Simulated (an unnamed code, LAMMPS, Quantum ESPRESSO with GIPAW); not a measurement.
# Si4B6Ca2O19: which units give the 29Si lines?

The model is a borosilicate glass of 31 atoms, Si4B6Ca2O19, relaxed by DFT. Its 29Si parameters were calculated by GIPAW (PBE, shifts against TMS).

Simulated spectrum: 29Si MAS at 25 kHz, 23.5 T (198.9 MHz), lines broadened by 4 ppm; rigid lattice, with dipolar and J couplings left out.

δ (ppm), intensity and a bar:
```
    -75.5       0.00 
    -77.1       0.00 
    -78.7       0.00 
    -80.2       0.00 
    -81.8       0.00 
    -83.4       0.01 
    -84.9       0.01 
    -86.5       0.02 
    -88.0       0.04 #
    -89.6       0.15 #####
    -91.2       0.41 ############
    -92.3       0.54 ################
    -92.7       0.52 ################
    -94.3       0.29 #########
    -95.9       0.09 ###
    -97.4       0.04 #
    -99.0       0.04 #
   -100.5       0.11 ###
   -102.1       0.38 ###########
   -103.7       0.84 #########################
   -104.7       1.00 ##############################
   -105.2       0.97 #############################
   -106.8       0.57 #################
   -108.4       0.20 ######
   -109.9       0.14 ####
   -111.5       0.33 ##########
   -113.0       0.55 ################
   -113.3       0.55 #################
   -114.6       0.40 ############
   -116.2       0.14 ####
   -117.7       0.04 #
   -119.3       0.02 
   -120.9       0.01 
   -122.4       0.01 
   -124.0       0.01 
   -125.5       0.00 
   -127.1       0.00 
   -128.7       0.00 
   -130.1       0.00
```

Well-separated maxima, weaker and overlapping ones left out (ppm: height): -92.3: 0.54, -104.7: 1.00, -113.3: 0.55.

| line | δ_iso (ppm) | span on the shift scale (ppm) |
| --- | --- | --- |
| 1 | -92.4 | 80.9 |
| 2 | -104.1 | 13.7 |
| 3 | -105.5 | 13.7 |
| 4 | -113.3 | 40.9 |

**Question.** What surrounds the Si atoms behind each line?

In the model: Q3: line 1; Q4: lines 2, 3, 4. The classes stand apart in shift.

| atom | surroundings | further | mean bond (Å) | bridge angle (°) | δ_iso (ppm) |
| --- | --- | --- | --- | --- | --- |
| Si2 | Q3 | next 1 B, 2 Si | 1.637 | 130 | -92.4 |
| Si4 | Q4 | next 2 B, 2 Si | 1.637 | 141 | -104.1 |
| Si3 | Q4 | next 3 B, 1 Si | 1.636 | 139 | -105.5 |
| Si1 | Q4 | next 3 B, 1 Si | 1.628 | 147 | -113.3 |

The mean 29Si shift falls with the number of bridging anions, by 15 ppm per bridge from Q3 to Q4, the order on which Qn assignments rest, though the sites also differ in their next neighbours, which move the shift too. A cell this small, quenched at 20 K/ps, samples local units but gives no reliable shares of them. The k mesh (2×2×2, shifted) is coarse and was not converged for this cell. The reference line of 29Si has a scatter of 1.4 ppm.

Wall times in the study that this comes from, which may hold more runs than are used here (PBE, Ca2Si4B6O19, 31 atoms, k-mesh 2×2×2, cutoff 50 Ry), all on 4 MPI ranks of Arm Neoverse V1, shared host:

| program | run | wall time |
| --- | --- | --- |
| Quantum ESPRESSO's pw.x | SCF | 4.1 min |
| Quantum ESPRESSO's gipaw.x | NMR shieldings | 36 min |

Each time is that of one step. Some steps read the files of earlier runs, which need not all be listed here.

[Logs are printed without paths, hosts, clocks, repeated set-up lines and the standing remarks that a program may print on its own settings, such as how far it seeks lower states.]

[Hosts, paths, dates, database ids (printed as entryN), source tags and the programs' standing remarks are cut or masked in the printed files.]

[Where a shifted k mesh is named, it is that of the shielding runs; field gradients and relaxations by the unnamed code can have run on the unshifted mesh.]

[This study's Quantum ESPRESSO runs used a patched development version (8.0dev).]
